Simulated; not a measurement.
## One crystal, many levels of theory: BiAs (buckled honeycomb monolayer)

What gap does each level of theory give for BiAs (buckled honeycomb monolayer), and in what time?

Calculated with an electronic-structure code; density functionals, hybrids and G0W0, plane waves, PAW.

This is a report of a sequence of runs, with most program output left out.

In doubt: masses and optical values from hybrid runs of this build are listed as unsure, which bears on the screening that GW takes from such a start.

## Step 1: Set-up

The cell holds 2 atoms: 1 As and 1 Bi. Its edges and angles: a = 3.930 Å, b = 3.930 Å, c = 26.300 Å, α = 90.0°, β = 90.0°, γ = 120.0°. Vacuum lies along c.

As a file:

```cif
data_structure
_symmetry_space_group_name_H-M 'P 1'
_symmetry_Int_Tables_number 1
_cell_length_a 3.9304
_cell_length_b 3.9304
_cell_length_c 26.3000
_cell_angle_alpha 90.000
_cell_angle_beta 90.000
_cell_angle_gamma 120.000
_cell_volume 351.86
loop_
_atom_site_label
_atom_site_type_symbol
_atom_site_fract_x
_atom_site_fract_y
_atom_site_fract_z
_atom_site_occupancy
As1 As 0.33333 0.66667 0.47063 1
Bi2 Bi 0.66667 0.33333 0.52937 1
```

The structure was relaxed with PBEsol. The runs that relaxed it are not among those shown. Spin-orbit coupling is left out unless a step names it. The Coulomb interaction is cut off across the vacuum.

The logs state that the PAW files were generated under PBE.

## Step 2: PBEsol on the 6×6×1 mesh

Levels along a band path and on the mesh show where this functional puts the band edges.

This step: DFT, PBEsol, plane waves, PAW; PAW set soft_1.

File input.yaml:

```yaml
crystal:
  lattice:
    - [3.9304314177, 0.0, 0.0]
    - [-1.9652157088, 3.4038534556, 0.0]
    - [0.0, 0.0, 26.3]
  atoms:
    - { symbol: As, position: [0.3333333333, 0.6666666667, 0.4706278333] }
    - { symbol: Bi, position: [0.6666666667, 0.3333333333, 0.5293721667] }
  periodic: [true, true, false]
kpoints:
  mp_grid: { grid: [6, 6, 1] }
  band_path:
    path:
      - [0, 0, 0]
      - [0.5, 0, 0]
      - [0.3333333333333, 0.3333333333333, 0]
      - [0, 0, 0]
    npoints: 10
hamiltonian:
  xc: pbesol
  pseudopotentials: { kind: paw, paw: { folder: soft_1 }, xc_functional: pbe }
scf:
  occupations: { method: fermi_dirac, width: 0.02 }
  n_extra_bands: 4
output:
  eigenvalues: true
  forces: true
  stress: true
  write_density: true
  write_potential: true
  elf: true
  volumetric_format: npy
```

The run is started by

```console
$ dft run input.yaml --threads 4 --pin off --max-ram 17510MiB --backend cpu --events-out ev --progress --plain --runs-dir out
```

Elapsed: 2.1 s, on 4 threads of Intel Xeon 6975P-C (Granite Rapids), shared host; peak memory 0.63 GiB.

This step gave:

* filled bands: 15
* gap: 1.118 eV
* valence top at: Γ
* conduction bottom at: Γ
* least direct gap: 1.118 eV
* cell height: 26.3 Å
* thickness between outer atoms: 1.545 Å
* ionisation potential (top face): 4.297 eV
* electron affinity (top face): 3.179 eV

Over mesh and path the gap is 1.118 eV, direct, at k = Γ.

## Step 3: PBEsol+SOC on the 6×6×1 mesh

This run has two-component orbitals with spin-orbit coupling.

This step: DFT, PBEsol with spin-orbit coupling, plane waves, PAW; PAW set soft_1.

input.yaml, as its differences from that of step 2:

```diff
@@ -20,6 +20,9 @@
   xc: pbesol
-  pseudopotentials: { kind: paw, paw: { folder: soft_1 }, xc_functional: pbe }
+  pseudopotentials: { kind: paw_fr, paw: { folder: soft_1 }, xc_functional: pbe }
 scf:
   occupations: { method: fermi_dirac, width: 0.02 }
-  n_extra_bands: 4
+  n_extra_bands: 8
+magnetization:
+  noncollinear: true
+  spin_orbit: true
 output:
```

Wall time 10 s (4 threads); peak memory 1.4 GiB; 39 s of CPU time.

Numbers from this step:

```
filled bands                    : 30
gap                             : 0.7480 eV
valence top at                  : Γ
conduction bottom at            : k = (0.300, 0.000, 0.000)
least direct gap                : 0.7584 eV
cell height                     : 26.3 Å
thickness between outer atoms   : 1.545 Å
ionisation potential (top face) : 3.983 eV
electron affinity (top face)    : 3.235 eV
```

Over mesh and path the gap is 0.748 eV, from k = Γ to k = (0.300, 0.000, 0.000). The least direct gap found is 0.758 eV, at k = Γ. On the 6×6×1 mesh alone the same run gives 0.758 eV, so that mesh misses an edge of PBEsol+SOC: 0.758 − 0.748 = +0.010 eV. PBEsol+SOC against PBEsol: 0.748 − 1.118 = −0.370 eV. Mesh, set of files and cutoff are the same, but the conduction bottom lies at another k point, so this need not be the shift of one pair of states.

## Step 4: r2SCAN on the 6×6×1 mesh

r2SCAN is a meta-GGA: it depends on the kinetic-energy density as well as on the density and its gradient.

This step: DFT, r2SCAN, plane waves, PAW; PAW set soft_1.

input.yaml, the sections that differ from step 3:

```yaml
kpoints:
  mp_grid: { grid: [6, 6, 1] }
  band_path:
    path: [[0.0, 0.0, 0.0], [0.5, 0.0, 0.0], [0.3333333333, 0.3333333333, 0.0]]
    npoints: 1
hamiltonian:
  xc: r2scan
  pseudopotentials: { kind: paw, paw: { folder: soft_1 } }
scf:
  occupations: { method: fixed }
  n_extra_bands: 4
# crystal, output: as in step 3
# magnetization: removed
```

It took 3.5 s on 4 threads; peak memory 1.2 GiB; 13 s of CPU time.

Numbers from this step:

| Property | Result |
| --- | --- |
| gap | 1.517 eV |
| valence top at | Γ |
| conduction bottom at | Γ |
| least direct gap | 1.517 eV |
| ionisation potential (top face) | 4.404 eV |
| electron affinity (top face) | 2.886 eV |

Over mesh and listed points the gap is 1.517 eV, direct, at k = Γ. r2SCAN against PBEsol: 1.517 − 1.118 = +0.399 eV. The runs also differ in plane-wave cutoff (420 eV and 500 eV), so how much of this comes from the functional alone is not known. The program's warnings for this run: xc potential rough in thin density.

## Step 5: HSE06 on the 3×3×1 mesh

HSE06 mixes in a quarter of exact exchange at short range.

This step: DFT, HSE06, plane waves, PAW; PAW set soft_1.

input.yaml, as its differences from that of step 4:

```diff
@@ -10,3 +10,3 @@
 kpoints:
-  mp_grid: { grid: [6, 6, 1] }
+  mp_grid: { grid: [3, 3, 1] }
   band_path:
@@ -15,3 +15,3 @@
 hamiltonian:
-  xc: r2scan
+  xc: hse06
   pseudopotentials: { kind: paw, paw: { folder: soft_1 } }
@@ -20,6 +20,5 @@
   n_extra_bands: 4
+  convergence: { dr2_threshold: 1.0e-10 }
 output:
   eigenvalues: true
-  forces: true
-  stress: true
   write_density: true
```

Wall time 12 s (4 threads); peak memory 1 GiB; 40 s of CPU time.

Numbers from this step:

```yaml
gap: 1.845 eV
valence_top_at: Γ
conduction_bottom_at: Γ
least_direct_gap: 1.845 eV
ionisation_potential_top_face: 4.400 eV
electron_affinity_top_face: 2.554 eV
exact_exchange_fraction: 0.25
```

Over mesh and listed points the gap is 1.845 eV, direct, at k = Γ. HSE06 against PBEsol: 1.845 − 1.118 = +0.727 eV. The runs also differ in mesh (6×6×1 and 3×3×1), so how much of this comes from the functional alone is not known. The program's warnings for this run: xc potential rough in thin density.

## Step 6: PBE0 on the 3×3×1 mesh

PBE0 mixes in a quarter of exact exchange at all distances.

This step: DFT, PBE0, plane waves, PAW; PAW set soft_1.

input.yaml, the sections that differ from step 5:

```yaml
hamiltonian:
  xc: pbe0
  pseudopotentials: { kind: paw, paw: { folder: soft_1 } }
scf:
  occupations: { method: fixed }
  n_extra_bands: 4
output:
  eigenvalues: true
# crystal, kpoints: as in step 5
```

Run time: 11 s. Hardware: 4 threads; peak memory 1 GiB; 37 s of CPU time.

Numbers from this step:

```
gap                             : 2.543 eV
valence top at                  : Γ
conduction bottom at            : Γ
least direct gap                : 2.543 eV
ionisation potential (top face) : 4.753 eV
electron affinity (top face)    : 2.211 eV
exact-exchange fraction         : 0.25
```

Over mesh and listed points the gap is 2.543 eV, direct, at k = Γ. PBE0 against HSE06: 2.543 − 1.845 = +0.698 eV, with the same mesh, files and cutoff, and both edges at the same k points.

## Step 7: G0W0@PBEsol, 6×6×1 mesh, 682 empty bands, screening to 90 eV, PAW set soft_1 files

G0W0 replaces the xc potential by a self-energy built once from the orbitals of the start. Levels are corrected in the window of bands that the input names, at points of the mesh.

This step: G0W0 on PBEsol, plane waves, PAW; PAW set soft_1.

File input.yaml:

```yaml
crystal:
  lattice:
    - [3.9304314177, 0.0, 0.0]
    - [-1.9652157088, 3.4038534556, 0.0]
    - [0.0, 0.0, 26.3]
  atoms:
    - { symbol: As, position: [0.3333333333, 0.6666666667, 0.4706278333] }
    - { symbol: Bi, position: [0.6666666667, 0.3333333333, 0.5293721667] }
  periodic: [true, true, false]
kpoints:
  mp_grid: { grid: [6, 6, 1] }
hamiltonian:
  xc: pbesol
  pseudopotentials: { kind: paw, paw: { folder: soft_1 }, xc_functional: pbe }
scf:
  occupations: { method: fixed }
  convergence: { dr2_threshold: 1.0e-10 }
gw:
  n_empty_bands: 682
  ecut_chi: 90.0
  qp_bands: [v2, c2]
  qp_kpoints: band_edges
  screening: { model: contour_deformation }
```

Wall time 3.6 min (4 threads); peak memory 8.3 GiB; 14 min of CPU time.

This step gave:

* bands summed: 697
* plane waves in the screening matrix: 611
* G0W0 gap over the corrected points: 1.830 eV
* k of the valence top: 0, 0, 0
* k of the conduction bottom: 0, 0, 0
* starting gap on the mesh: 1.118 eV
* Z at the valence top: 0.6884
* Z at the conduction bottom: 0.7116
* least direct G0W0 gap over the corrected points: 1.830 eV

Over 6 of 7 irreducible mesh points the G0W0 gap is 1.830 eV, direct, at k = Γ. The PBEsol gap of this run on the mesh is 1.118 eV. The two states that bound the G0W0 gap lie that far apart at the start, so the correction of the gap is 1.830 − 1.118 = +0.712 eV.

## Step 8: G0W0@HSE06, 6×6×1 mesh, 317 empty bands, screening to 54 eV, PAW set soft_1 files

This step: G0W0 on HSE06, plane waves, PAW; PAW set soft_1.

input.yaml, the sections that differ from step 7:

```yaml
hamiltonian:
  xc: hse06
  pseudopotentials: { kind: paw, paw: { folder: soft_1 } }
scf:
  occupations: { method: fixed }
gw:
  n_empty_bands: 317
  ecut_chi: 54.0
  qp_bands: [v2, c2]
  qp_kpoints: band_edges
  screening: { model: contour_deformation }
# crystal, kpoints: as in step 7
```

Wall time 2.5 min (4 threads); peak memory 4.8 GiB; 9.2 min of CPU time.

Numbers from this step:

```yaml
bands_summed: 332
plane_waves_in_the_screening_matrix: 337
g0w0_gap_over_the_corrected_points: 2.167 eV
k_of_the_valence_top: 0, 0, 0
k_of_the_conduction_bottom: 0, 0.3333, 0
starting_gap_on_the_mesh: 1.742 eV
z_at_the_valence_top: 0.7435
z_at_the_conduction_bottom: 0.7583
least_direct_g0w0_gap_over_the_corrected_points: 2.232 eV
```

Over 6 of 7 irreducible mesh points the G0W0 gap is 2.167 eV, from k = Γ to k = (0.000, 0.333, 0.000). The HSE06 gap of this run on the mesh is 1.742 eV. Other states bound it: the two that bound the G0W0 gap lie 1.773 eV apart in HSE06, so state for state the correction is 2.167 − 1.773 = +0.394 eV, while gap against gap it is 2.167 − 1.742 = +0.425 eV. G0W0@HSE06 against G0W0@PBEsol with 332 bands (a further run, in the table below): 2.167 − 1.739 = +0.428 eV, with the same mesh, files and cutoffs, and both edges at the same k points.

## Step 9: All levels together

Each gap is the least one over the points named; times are wall times on shared hosts, not benchmarks. A G0W0 time includes the run's own self-consistent start. Runs with listed points see these and the mesh alone, so an edge that moves elsewhere is missed. Rows marked * are further runs, not shown as steps, whose inputs differ from the G0W0 step on the same start in the columns given; solver thresholds can differ too.

```csv
level,mesh,"files, cutoff","bands summed, screening",points,gap (eV),valence top,conduction bottom,least direct gap (eV),time
PBEsol,6×6×1,"soft_1 PAW, 420 eV",-,mesh and path,1.118,Γ,Γ,1.118,2.1 s
PBEsol+SOC,6×6×1,"soft_1 PAW, 420 eV",-,mesh and path,0.748,Γ,"(0.300, 0.000, 0.000)",0.758,10 s
r2SCAN,6×6×1,"soft_1 PAW, 500 eV",-,mesh and listed points,1.517,Γ,Γ,1.517,3.5 s
HSE06,3×3×1,"soft_1 PAW, 420 eV",-,mesh and listed points,1.845,Γ,Γ,1.845,12 s
PBE0,3×3×1,"soft_1 PAW, 420 eV",-,mesh and listed points,2.543,Γ,Γ,2.543,11 s
G0W0@PBEsol*,6×6×1,"soft_1 PAW, 420 eV","127, 27 eV",6 of 7 irreducible mesh points,1.569,Γ,"(0.000, 0.333, 0.000)",1.604,11 s
G0W0@PBEsol*,6×6×1,"soft_1 PAW, 420 eV","332, 54 eV",6 of 7 irreducible mesh points,1.739,Γ,"(0.000, 0.333, 0.000)",1.755,46 s
G0W0@PBEsol,6×6×1,"soft_1 PAW, 420 eV","697, 90 eV",6 of 7 irreducible mesh points,1.830,Γ,Γ,1.830,3.6 min
G0W0@PBEsol*,6×6×1,"soft_1 PAW, 420 eV","1268, 135 eV",6 of 7 irreducible mesh points,1.835,Γ,Γ,1.835,16 min
G0W0@PBEsol*,3×3×1,"soft_1 PAW, 420 eV","332, 54 eV",2 of 3 irreducible mesh points,1.333,Γ,"(0.000, 0.333, 0.000)",1.369,12 s
G0W0@HSE06,6×6×1,"soft_1 PAW, 420 eV","332, 54 eV",6 of 7 irreducible mesh points,2.167,Γ,"(0.000, 0.333, 0.000)",2.232,2.5 min
```

## Step 10: What came out

* PBEsol, over mesh and path: 1.118 eV
* PBEsol+SOC, over mesh and path: 0.748 eV
* r2SCAN, over mesh and listed points: 1.517 eV
* HSE06, over mesh and listed points: 1.845 eV
* PBE0, over mesh and listed points: 2.543 eV
* G0W0@PBEsol (697 bands, 6×6×1), over 6 of 7 irreducible mesh points: 1.830 eV
* G0W0@HSE06, over 6 of 7 irreducible mesh points: 2.167 eV
* known limits: finite bands, screening cutoff and k mesh; no spin-orbit coupling in G0W0; screening cutoff under 40 eV in some runs; crude mesh

In words: The rows run from 0.748 eV (PBEsol+SOC) to 2.543 eV (PBE0). They differ in mesh, plane-wave cutoff, bands and screening cutoff of G0W0 and the points over which the gap was sought as well as in level, so only pairs that share these are like for like. PBE0 against HSE06: 2.543 − 1.845 = +0.698 eV, with the same mesh, files and cutoff, and both edges at the same k points. G0W0@HSE06 against G0W0@PBEsol with 332 bands: 2.167 − 1.739 = +0.428 eV, with the same mesh, files and cutoffs, and both edges at the same k points. G0W0@PBEsol (697 bands, 6×6×1) moves the gap of its own start on the mesh by 1.830 − 1.118 = +0.712 eV, between the same two levels. Both edges that PBEsol shows over mesh and path lie at k points where levels were corrected. Levels at other points were not corrected, so a lower G0W0 gap elsewhere in the zone is not ruled out. G0W0@HSE06 moves the gap of its own start on the mesh by 2.167 − 1.742 = +0.425 eV, with other states at the edges (they lie 1.773 eV apart at the start). Both edges that HSE06 shows over mesh and listed points lie at k points where levels were corrected. G0W0 has the conduction bottom at another k point than that. Levels at other points were not corrected, so a lower G0W0 gap elsewhere in the zone is not ruled out. What spin-orbit coupling does to the G0W0 levels was not computed, so no sum with the G0W0 gap is formed. For G0W0@PBEsol: from 127 bands and 27 eV to 1268 bands and 135 eV the gap moves by 1.835 − 1.569 = +0.266 eV (rung by rung 1.569, 1.739, 1.830, 1.835 eV); bands and screening cutoff rise together, so their parts are not told apart. The states that bound the gap change along the series, so no limit is drawn and it is not known. The other G0W0 rows are shown at one basis each (332 bands), so their distance from the limit is not known here. With the 3×3×1 mesh in place of the 6×6×1 mesh and all else as in the G0W0@PBEsol row with 332 bands, the gap differs by 1.333 − 1.739 = −0.406 eV, and that of the start by 1.050 − 1.118 = −0.068 eV. The G0W0 runs are scalar-relativistic. G0W0 is shown with one set of atomic data (soft_1 PAW), so the error from the files is not known here. A screening cutoff under 40 eV is crude: G0W0@PBEsol with 127 bands at 27 eV. The 3×3×1 mesh is crude for this cell: the images of its supercell lie only 12 Å apart.

[Paths, hosts, dates, memory and timing lines, banners, echoed tables and standing remarks are left out of the program output.]

[Logs are printed without paths, hosts, clocks, repeated set-up lines and the standing remarks that a program may print on its own settings, such as how far it seeks lower states.]

[Runs of the session that timed out or met a known fault of the program may be left out.]

[Cells called generated may have been cut or substituted from an entry of the Crystallography Open Database or the Materials Project.]

[Hosts, paths, dates, database ids (printed as entryN), source tags and the programs' standing remarks are cut or masked in the printed files.]
